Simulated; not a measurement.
# Simulated STM of Pb(310), part 2 of 4

What would an STM show on Pb(310) at several biases?

Plane-wave DFT, LDA, built-in PAW (the session's first sound run).

So far, work function, upper face (eV): step 2 (relaxation) 4.04.

## Step 3: Band densities for the images

This step: plane-wave DFT, LDA, built-in PAW; Tersoff-Hamann images.

In the Tersoff-Hamann model the current follows the density of the states between the Fermi level and the bias, at the tip's place. That density is a faint tail, so the mesh is dense, empty bands are added and converged tightly, and narrow windows give the spectrum.

input.yaml

```yaml
crystal:
  lattice:
    - [4.95, 0.0, 0.0]
    - [0.0, 7.82663721, 0.0]
    - [0.0, 0.0, 25.6093009298]
  atoms:
    - { symbol: Pb, position: [0.5, 0.9, 0.331910661] }
    - { symbol: Pb, position: [0.0, 0.2, 0.362472359] }
    - { symbol: Pb, position: [0.5, 0.5, 0.393034057] }
    - { symbol: Pb, position: [0.0, 0.8, 0.423595755] }
    - { symbol: Pb, position: [0.5, 0.0984892817, 0.4447371657] }
    - { symbol: Pb, position: [0.0, 0.3991096361, 0.4755154767] }
    - { symbol: Pb, position: [0.5, 0.6933805367, 0.5137020866] }
    - { symbol: Pb, position: [0.0, -0.0056957999, 0.5375014072] }
    - { symbol: Pb, position: [0.5, 0.2973867561, 0.5670003035] }
    - { symbol: Pb, position: [0.0, 0.5949323729, 0.5952138639] }
    - { symbol: Pb, position: [0.5, 0.9155007623, 0.6232163711] }
    - { symbol: Pb, position: [0.0, 0.2038681212, 0.645660805] }
kpoints:
  mp_grid: { grid: [12, 8, 1] }
hamiltonian:
  xc: lda
scf:
  occupations: { method: fermi_dirac, width: 0.05 }
  convergence: { dr2_threshold: 1.0e-09 }
  n_extra_bands: 25
efield:
  axis: 3
  dipole_correction: true
  ramp_position: 0.97
  ramp_width: 0.06
output:
  band_densities:
    - { e_range: [-0.05, 0] }
    - { e_range: [-0.4, 0] }
    - { e_range: [-1.2, 0] }
    - { e_range: [0, 0.05] }
    - { e_range: [0, 0.4] }
    - { e_range: [0, 1.2] }
    - { e_range: [-2.0, -1.8] }
    - { e_range: [-1.8, -1.6] }
    - { e_range: [-1.6, -1.4] }
    - { e_range: [-1.4, -1.2] }
    - { e_range: [-1.2, -1.0] }
    - { e_range: [-1.0, -0.8] }
    - { e_range: [-0.8, -0.6] }
    - { e_range: [-0.6, -0.4] }
    - { e_range: [-0.4, -0.2] }
    - { e_range: [-0.2, 0.0] }
    - { e_range: [0.0, 0.2] }
    - { e_range: [0.2, 0.4] }
    - { e_range: [0.4, 0.6] }
    - { e_range: [0.6, 0.8] }
    - { e_range: [0.8, 1.0] }
    - { e_range: [1.0, 1.2] }
    - { e_range: [1.2, 1.4] }
    - { e_range: [1.4, 1.6] }
    - { e_range: [1.6, 1.8] }
    - { e_range: [1.8, 2.0] }
  band_residual_tolerance: 0.0001
  dos: { projected: true, e_range: [-5, 4] }
  write_potential: true
  write_density: true
  volumetric_format: npy
```

The run is started by

```console
> dft run input.yaml --threads 4 --pin off --max-ram 6144MiB --backend cpu --events-out ev --progress --plain --runs-dir out
```

Numbers of over 12 decimals in the logs are rounded to 6 here.

Output:

```text
[...]
Crystal: 12 atoms, lattice volume = 992.152 Å³
Basis set: ecut = 420 eV, 19359 PW (Γ)
Bands: 109, of which v1, the nominal top of the filled ones, is band 84 counted from 1 (83 counted from 0)
Symmetry: 2 space group operations
[...]
k-points: 35 of 96 (time reversal used)
[...]
SCF iter   1: F=—  HF=-139225.510103 eV  |F-HF|=—  |Δ(HF+E_count)|=         —  Δρ=3.15e-3  dr2=8.20e-2  ethr=1.77e-3  p=-0.010 e·Å  D=-1.75e-3 V/Å  ΔV_dip=0.04 eV  dr2_dipole=3.90e-5  V_vac-E_F(+/−)=4.00/3.96 eV  ⟨swp⟩=7.5  Hψ=17911  notcnv=0  defer=312
[...]
SCF iter   9: F=-139225.493714 eV  HF=-139225.493714 eV  |F-HF|=2.91e-10  |Δ(HF+E_count)|=   1.40e-9  Δρ=1.13e-7  dr2=2.56e-10  ethr=1.00e-12  p=-0.011 e·Å  D=-2.06e-3 V/Å  ΔV_dip=0.05 eV  dr2_dipole=1.92e-13  V_vac-E_F(+/−)=4.05/3.99 eV  ⟨swp⟩=17.9  Hψ=23215  notcnv=0
SCF 1 converged in 9 iterations: F = -139225.493714 eV  dr2 = 2.56e-10
[...]
SCF converged after 9 iterations
Free energy (F): -139225.493714 eV
[...]
Internal energy: -139225.424578 eV  (E = F + TS)
E sigma→0 (E₀):  -139225.459146 eV
Entropy (-TS):   -0.069136 eV (-5.761 meV/atom)
Fermi energy:    1.351147 eV
Dipole field:    D = -0.002063 V/Å  (p = -0.011311 e·Å, saw-weighted, corrected)
Work function:   Φ+ = 4.0457 eV   Φ− = 3.9929 eV
[...]
--- Band table (eV; the first three rows and the last of 35) ---
  k-point 0: bands = [... 80 lower, 0.9373, 0.9698, 1.0407, 1.1235, 1.2465, 1.6735, 1.7792, 2.2162, ... 21 higher]
  k-point 1: bands = [... 80 lower, 0.4713, 0.5635, 1.0887, 1.3670, 1.6204, 1.7282, 1.7772, 1.9390, ... 21 higher]
  k-point 2: bands = [... 80 lower, 0.3173, 0.6980, 1.1131, 1.2557, 1.5187, 1.6182, 1.9156, 2.1708, ... 21 higher]
  k-point 34: bands = [... 80 lower, 0.3001, 0.3200, 0.4400, 0.5398, 0.6033, 0.6443, 1.8788, 1.8808, ... 21 higher]
--- Band densities, each state counted as filled ---
  window                                       electrons  max residual (eV)  cut levels
  e_range: [-0.05, 0]                           0.625000             4.6e-6           0
  e_range: [-0.4, 0]                            2.833333             4.6e-6           0
  e_range: [-1.2, 0]                            7.354167             4.6e-6           0
  e_range: [0, 0.05]                            0.437500             7.3e-6           0
  e_range: [0, 0.4]                             3.104167             5.0e-5           0
  e_range: [0, 1.2]                             8.520833             5.0e-5           0
  e_range: [-2, -1.8]                           1.625000             1.5e-6           0
  e_range: [-1.8, -1.6]                         1.541667             1.4e-6           0
  e_range: [-1.6, -1.4]                         1.958333             1.6e-6           0
  e_range: [-1.4, -1.2]                         1.666667             1.2e-6           0
  e_range: [-1.2, -1]                           1.333333             1.1e-6           0
  e_range: [-1, -0.8]                           1.208333             2.8e-6           0
  e_range: [-0.8, -0.6]                         0.708333             2.5e-6           0
  e_range: [-0.6, -0.4]                         1.270833             2.6e-6           0
  e_range: [-0.4, -0.2]                         1.479167             2.9e-6           0
  e_range: [-0.2, 0]                            1.354167             4.6e-6           0
  e_range: [0, 0.2]                             1.687500             3.8e-5           0
  e_range: [0.2, 0.4]                           1.416667             5.0e-5           0
  e_range: [0.4, 0.6]                           1.479167             4.8e-5           0
  e_range: [0.6, 0.8]                           1.187500             3.2e-5           0
  e_range: [0.8, 1]                             1.270833             3.4e-5           0
  e_range: [1, 1.2]                             1.479167             3.1e-5           0
  e_range: [1.2, 1.4]                           2.020833             3.4e-5           0
  e_range: [1.4, 1.6]                           1.895833             2.8e-5           0
  e_range: [1.6, 1.8]                           1.750000             3.3e-5           0
  e_range: [1.8, 2]                             2.020833             3.2e-5           0
```

Run time: 1.9 min. Hardware: 4 threads of Intel Xeon Platinum 8488C (Sapphire Rapids), shared host; peak memory 4.9 GiB; 7.6 min of CPU time.

The column dr2 measures how far the density is from self-consistency, as an energy; F and HF (Harris–Foulkes) agree once it is small.

Numbers from this step:

| Property | Result |
| --- | --- |
| energy at zero smearing | -139225.4591 eV |
| work function, upper face | 4.046 eV |
| work function, lower face | 3.993 eV |
| dipole along the normal | -0.01131 e·Å |
| decay constant at -0.05 V | 1.090 Å⁻¹ |
| decay constant at -0.4 V | 1.117 Å⁻¹ |
| decay constant at -1.2 V | 1.151 Å⁻¹ |
| decay constant at +0.05 V | 1.073 Å⁻¹ |
| decay constant at +0.4 V | 1.053 Å⁻¹ |
| decay constant at +1.2 V | 1.001 Å⁻¹ |
| step between the vacuum levels | 0.05283 eV |

Tip height over the top atom over a1 and a2. Constant current at the density 2.056e-05 e/Å^3, sample bias +0.05 V.

Ten even steps from '0' (2.28 Å) to '9' (3.56 Å):
```
444333333333333344
222222233333222222
111112222222221111
000011122222111000
000011111111111000
000001111111110000
111110000000001111
111110000000001111
222111000000011122
222211000000011222
333221100000112233
443322100000122334
554433210001233445
665543321112334556
766654332223345666
777765433233456777
888776543334567788
998877654445677889
999887655455678899
999987765556778999
999988765556788999
999987765556778999
999887665556678899
888877655555677888
887776554445567778
776665544444556667
555554444444445555
```
Columns: a1 from 0 to 0.944; rows upwards: a2 from 0 to 0.963.

Tip height over the top atom over a1 and a2. Constant current at the density 8.380e-07 e/Å^3, sample bias +0.05 V.

Ten even steps from '_' (3.90 Å) to '@' (4.91 Å):
```
==========------------------========
------::::::::::::::::::::::::::----
....................................
____________________________________
____________________________________
____________________________________
____________________________________
......__________________________....
::::........______________........::
::::::::::..................::::::::
----------::::::......::::::--------
==========------::::::------========
++++++++++====----------====++++++++
**********++++==========++++********
########****++++++++++++++****######
%%%%%%######****++++++****######%%%%
@@@@%%%%%%####**********####%%%%%%@@
@@@@@@@@%%%%######**######%%%%@@@@@@
@@@@@@@@%%%%%%##########%%%%%%@@@@@@
@@@@@@@@@@%%%%##########%%%%@@@@@@@@
@@@@@@@@@@%%%%##########%%%%@@@@@@@@
@@@@@@@@%%%%%%##########%%%%%%@@@@@@
@@@@@@%%%%%%##############%%%%%%@@@@
%%%%%%%%%%####**********####%%%%%%%%
%%%%######********++********######%%
####********++++++++++++++********##
**++++++++++==============++++++++++
```
Columns: a1 from 0 to 0.944; rows upwards: a2 from 0 to 0.963.

Tip height over the top atom over a1 and a2. Constant current at the density 2.948e-06 e/Å^3, sample bias -0.4 V.

Ten even steps from '0' (4.08 Å) to '9' (4.83 Å):
```
666666555555566666
665555555555555556
555444444444444455
444444444444444444
333333333333333333
222222222222222222
222222222222222222
111111111111111111
111111111011111111
111111000000011111
221111000000011112
222211000000011222
333221100000112233
444332110001123344
555443221112234455
666554322222345566
777665433333456677
888776544344567788
998876654445667889
999887655555678899
999987765556778999
999987766566778999
999987766666778999
999887766666778899
998887766666778889
888877666566677888
777776655555667777
```
Columns: a1 from 0 to 0.944; rows upwards: a2 from 0 to 0.963.

Tip height over the top atom over a1 and a2. Constant current at the density 6.050e-06 e/Å^3, sample bias -1.2 V.

Ten even steps from '0' (3.99 Å) to '9' (4.82 Å):
```
777777766666777777
666666666666666666
666665555555556666
555555555555555555
444444444444444444
333333333333333333
222223333333332222
222222222222222222
222111111111111122
221111100000111112
222111000000011122
222211000000011222
333221100000112233
444332110001123344
555443221112234455
666554332223345566
777665443334456677
888776544444567788
988877655555677888
999887765556778899
999988766666788999
999988776667788999
999998877777889999
999988877777888999
999988777777788999
998888777777788889
888877777777777888
```
Columns: a1 from 0 to 0.944; rows upwards: a2 from 0 to 0.963.

Density over a1 and a2. Constant height 4.5 Å over the top atom, sample bias +0.05 V.

Ten even steps from '_' (0.23 × 1e-6 e/Å³) to '@' (2.18 × 1e-6 e/Å³):
```
::::..............................::
..........__________________........
____________________________________
____________________________________
____________________________________
____________________________________
____________________________________
____________________________________
____________________________________
......__________________________....
............______________..........
::::::..........................::::
----::::::::..............::::::::--
====------::::::::..::::::::------==
++++======----::::::::::----======++
****++++====--------------====++++**
######**++++==----------==++++**####
%%%%%%##**++++==========++++**##%%%%
@@@@%%%%##**++==========++**##%%%%@@
@@@@@@%%##**++++======++++**##%%@@@@
@@@@@@%%##**++++======++++**##%%@@@@
@@@@%%%%##**++++======++++**##%%%%@@
%%%%%%##**++++==========++++**##%%%%
####****++++====------====++++****##
++++++++====--------------====++++++
======------::::::::::::::------====
----::::::::::::......::::::::::::--
```
Columns: a1 from 0 to 0.944; rows upwards: a2 from 0 to 0.963.

The local density of states 4 A over the top atom by energy, zero at the Fermi level; values in e/(Å³ eV):

| energy (eV) | mean over the cell | over Pb (atom 12) |
| --- | --- | --- |
| -1.90 | 3.7e-6 | 8.1e-6 |
| -1.70 | 6.5e-6 | 1.6e-5 |
| -1.50 | 8.2e-6 | 2.0e-5 |
| -1.30 | 1.1e-5 | 2.8e-5 |
| -1.10 | 8.4e-6 | 2.7e-5 |
| -0.90 | 1.3e-5 | 3.8e-5 |
| -0.70 | 9.1e-6 | 2.0e-5 |
| -0.50 | 2.0e-5 | 3.9e-5 |
| -0.30 | 2.2e-5 | 4.8e-5 |
| -0.10 | 2.3e-5 | 6.6e-5 |
| -0.03 | 4.9e-5 | 1.3e-4 |
| 0.03 | 4.9e-5 | 1.4e-4 |
| 0.10 | 4.9e-5 | 1.4e-4 |
| 0.30 | 4.5e-5 | 1.3e-4 |
| 0.50 | 4.1e-5 | 9.6e-5 |
| 0.70 | 2.8e-5 | 5.8e-5 |
| 0.90 | 5.1e-5 | 1.3e-4 |
| 1.10 | 5.8e-5 | 1.2e-4 |
| 1.30 | 8.4e-5 | 1.7e-4 |
| 1.50 | 1.3e-4 | 2.4e-4 |
| 1.70 | 1.3e-4 | 2.6e-4 |
| 1.90 | 1.9e-4 | 3.9e-4 |

States from 0 to 0.4 eV. The planar mean of the window's density by height over the top atom:

| height over the top atom (Å) | planar mean of the window's density (e/Å³) |
| --- | --- |
| 1.50 | 0.00251 |
| 1.75 | 0.00166 |
| 2.00 | 0.00107 |
| 2.25 | 6.7e-4 |
| 2.50 | 4.1e-4 |
| 2.75 | 2.5e-4 |
| 3.00 | 1.5e-4 |
| 3.25 | 9.0e-5 |
| 3.50 | 5.4e-5 |
| 3.75 | 3.2e-5 |
| 4.00 | 1.9e-5 |
| 4.25 | 1.1e-5 |
| 4.50 | 6.5e-6 |
| 4.75 | 3.8e-6 |
| 5.00 | 2.2e-6 |
| 5.25 | 1.3e-6 |
| 5.50 | 7.7e-7 |
| 5.75 | 4.5e-7 |
| 6.00 | 2.6e-7 |
| 6.25 | 1.6e-7 |
| 6.50 | 9.1e-8 |
| 6.75 | 5.3e-8 |
| 7.00 | 3.1e-8 |
| 7.25 | 1.8e-8 |

Projected DOS per atom over height of the atomic layer and energy from the Fermi level. Layers: Pb Pb Pb Pb Pb Pb Pb Pb Pb Pb Pb Pb from below.

Values in states/eV, 22 rows by 12 columns, each cell a mean:
```
0.52 0.67 0.67 0.74 0.73 0.65 0.78 0.77 0.77 0.68 0.63 0.62
0.56 0.68 0.56 0.63 0.67 0.55 0.67 0.65 0.67 0.59 0.53 0.67
0.64 0.82 0.75 0.72 0.80 0.66 0.75 0.68 0.77 0.67 0.69 0.68
0.87 0.73 0.71 0.66 0.83 0.80 0.65 0.78 0.69 0.60 0.83 0.77
1.14 0.69 0.78 0.76 0.82 0.72 0.73 0.82 0.70 0.84 0.74 0.90
1.03 0.79 0.71 0.73 0.61 0.70 0.67 0.62 0.61 0.77 0.84 0.84
1.05 0.83 0.63 0.61 0.44 0.64 0.59 0.47 0.53 0.72 0.82 0.82
0.79 0.65 0.61 0.58 0.39 0.49 0.44 0.39 0.51 0.63 0.65 0.63
0.86 0.63 0.62 0.42 0.45 0.42 0.42 0.47 0.44 0.56 0.70 0.66
1.07 0.68 0.73 0.46 0.43 0.45 0.46 0.46 0.50 0.72 0.64 0.93
0.84 0.77 0.63 0.47 0.43 0.40 0.43 0.42 0.45 0.68 0.73 0.74
0.56 0.42 0.43 0.39 0.29 0.27 0.27 0.28 0.35 0.46 0.40 0.50
0.86 0.68 0.60 0.55 0.57 0.46 0.48 0.49 0.59 0.60 0.66 0.82
0.77 0.82 0.73 0.57 0.61 0.66 0.64 0.58 0.59 0.67 0.75 0.73
0.59 0.73 0.72 0.79 0.75 0.69 0.67 0.75 0.76 0.63 0.74 0.60
0.42 0.54 0.63 0.77 0.77 0.73 0.73 0.75 0.70 0.61 0.59 0.50
0.30 0.38 0.47 0.59 0.67 0.74 0.75 0.75 0.66 0.56 0.42 0.43
0.17 0.24 0.27 0.34 0.35 0.40 0.40 0.38 0.34 0.29 0.25 0.23
0.08 0.13 0.19 0.22 0.22 0.23 0.24 0.21 0.23 0.18 0.16 0.11
0.00 0.01 0.01 0.02 0.01 0.02 0.01 0.02 0.01 0.01 0.01 0.01
0.00 0.00 0.00 0.00 0.00 0.00 0.00 0.00 0.00 0.00 0.00 0.00
0.00 0.00 0.00 0.00 0.00 0.00 0.00 0.00 0.00 0.00 0.00 0.00
```
Columns: height of the atomic layer (Å) from 8.5 to 16.5 (not evenly spaced); rows upwards: energy from the Fermi level (eV) from -4.97 to 3.92.

Band density in the cb plane at fractional x = 0.000, with atoms of Pb within 0.2 Å of it.

Ten steps, logarithmic in the rise over the least value, from '0' (0.00 × 1e-3 Å⁻³) to '9' (6.81 × 1e-3 Å⁻³), each cell a mean:
```
00112334445555566655567864555554433211000000
00122334455666667776555655555544432210000000
00122334456776667886556666555555432210000000
00112334556777878887556666556665543210000000
00112234456787877786556666667776543210000000
00012233456787667776556777667887653210000000
00011223456677666765456887667888654211000000
00011223455666556665557897898898754211000000
00001223455555456776557898999798654211000000
00011233455555457777657898776787654321000000
00011234555555567777656788645777654321000000
00012345566554566776765677665666654321100000
00112356676654456767666555666667765432100000
00123457787654446767676445566667876542100000
00123568887656655566776445677556887653210000
00123578878757765567776545676688788753210000
00123568878877876556777666776899788753210000
00123467767878876556788777787787688653210000
00123456766788876446787777787655777543100000
00112345567788765445766776777766665432100000
00112334456666665545667875666655544321100000
```
Columns run along c (16.0 Å, from fractional 0.22 to 0.84 of the cell), rows up along b (7.8 Å). Atoms in or near the plane, at fractional coordinates: Pb at (0.36, 0.20), Pb at (0.42, 0.80), Pb at (0.48, 0.40), Pb at (0.54, 0.99), Pb at (0.60, 0.59), Pb at (0.65, 0.20).

Band density in the cb plane at fractional x = 0.000, with atoms of Pb within 0.2 Å of it.

Values in units of 1e-2 Å⁻³, 11 rows by 16 columns, each cell a mean:
```
0.0 0.1 0.2 0.4 0.4 0.6 0.6 0.5 1.0 0.6 0.4 0.4 0.2 0.0 0.0 0.0
0.0 0.0 0.1 0.3 0.6 0.7 0.9 0.5 1.0 0.7 0.5 0.3 0.1 0.0 0.0 0.0
0.0 0.0 0.1 0.3 0.7 0.7 0.9 0.4 0.7 0.7 0.8 0.5 0.1 0.0 0.0 0.0
0.0 0.0 0.1 0.2 0.5 0.7 0.7 0.4 1.0 0.9 1.1 0.9 0.2 0.0 0.0 0.0
0.0 0.0 0.1 0.2 0.3 0.4 0.7 0.4 1.2 1.5 1.3 0.9 0.2 0.0 0.0 0.0
0.0 0.0 0.1 0.3 0.4 0.5 0.8 0.6 0.9 1.0 0.7 0.6 0.2 0.0 0.0 0.0
0.0 0.1 0.4 1.0 0.7 0.4 0.8 0.8 0.4 0.6 0.8 0.8 0.4 0.1 0.0 0.0
0.0 0.1 0.9 1.5 1.0 0.7 0.7 1.0 0.5 0.6 1.1 1.0 0.8 0.1 0.0 0.0
0.0 0.1 1.1 1.7 1.5 1.2 0.6 1.0 0.8 0.9 1.1 1.6 1.1 0.2 0.0 0.0
0.0 0.1 0.8 0.9 1.2 1.2 0.4 1.0 1.2 0.9 0.8 1.0 1.0 0.2 0.0 0.0
0.0 0.1 0.4 0.7 0.9 0.6 0.3 0.7 1.1 0.5 0.8 0.9 0.5 0.1 0.0 0.0
```
Columns run along c (16.0 Å, from fractional 0.22 to 0.84 of the cell), rows up along b (7.8 Å). Atoms in or near the plane, at fractional coordinates: Pb at (0.36, 0.20), Pb at (0.42, 0.80), Pb at (0.48, 0.40), Pb at (0.54, 0.99), Pb at (0.60, 0.59), Pb at (0.65, 0.20).

Band density in the cb plane at fractional x = 0.000, with atoms of Pb within 0.2 Å of it.

Ten steps, logarithmic in the rise over the least value, from '0' (0.000 Å⁻³) to '9' (0.060 Å⁻³), each cell a mean:
```
01123456667777777777887776666666654321100000
00123455666667778877787777666665544321000000
00123445666776777887777777666655543211000000
00122345566776887887667777666665443210000000
00112344566776887887556677777766543210000000
00012234456777777876556778888876543210000000
00011223455677778776566788777887643210000000
00001123345567777766567887898787643210000000
00001123344556667776667887998787643210000000
00001123445556667777777887887787653210000000
00001233455555667777777788777887654321000000
00011234566665667788777777777877654321000000
00012346777776667777777667778888765432100000
00113457888887777787776566788888876542100000
00123568887788777777876566788777887643100000
00124578888878887788876667787798788653210000
00124578889988887777777777786899788753210000
00124578878978887666788877787699898753210000
01124567876678876656888877777777887643110000
01123567777788776667887777777888887542100000
01123456777777776667877776667777766432100000
```
Columns run along c (16.0 Å, from fractional 0.22 to 0.84 of the cell), rows up along b (7.8 Å). Atoms in or near the plane, at fractional coordinates: Pb at (0.36, 0.20), Pb at (0.42, 0.80), Pb at (0.48, 0.40), Pb at (0.54, 0.99), Pb at (0.60, 0.59), Pb at (0.65, 0.20).

By hand: a state at energy E under a flat barrier decays with κ = 0.512 √(barrier in eV) Å⁻¹. For the window at +0.05 V the mean barrier is 4.05 − (+0.03) = 4.02 eV, so κ = 1.03 Å⁻¹ for states at the zone centre; the fit gives 1.07 Å⁻¹. It is larger, as for states with momentum along the surface, which decay faster.

Over the biases and setpoints the corrugation runs from 0.68 to 1.5 Å.

(Part 2 of 4 ends here.)

[Logs are printed without paths, hosts, clocks, repeated set-up lines and the standing remarks that a program may print on its own settings, such as how far it seeks lower states.]

[Hosts, paths, dates, database ids (printed as entryN), source tags and the programs' standing remarks are cut or masked in the printed files.]
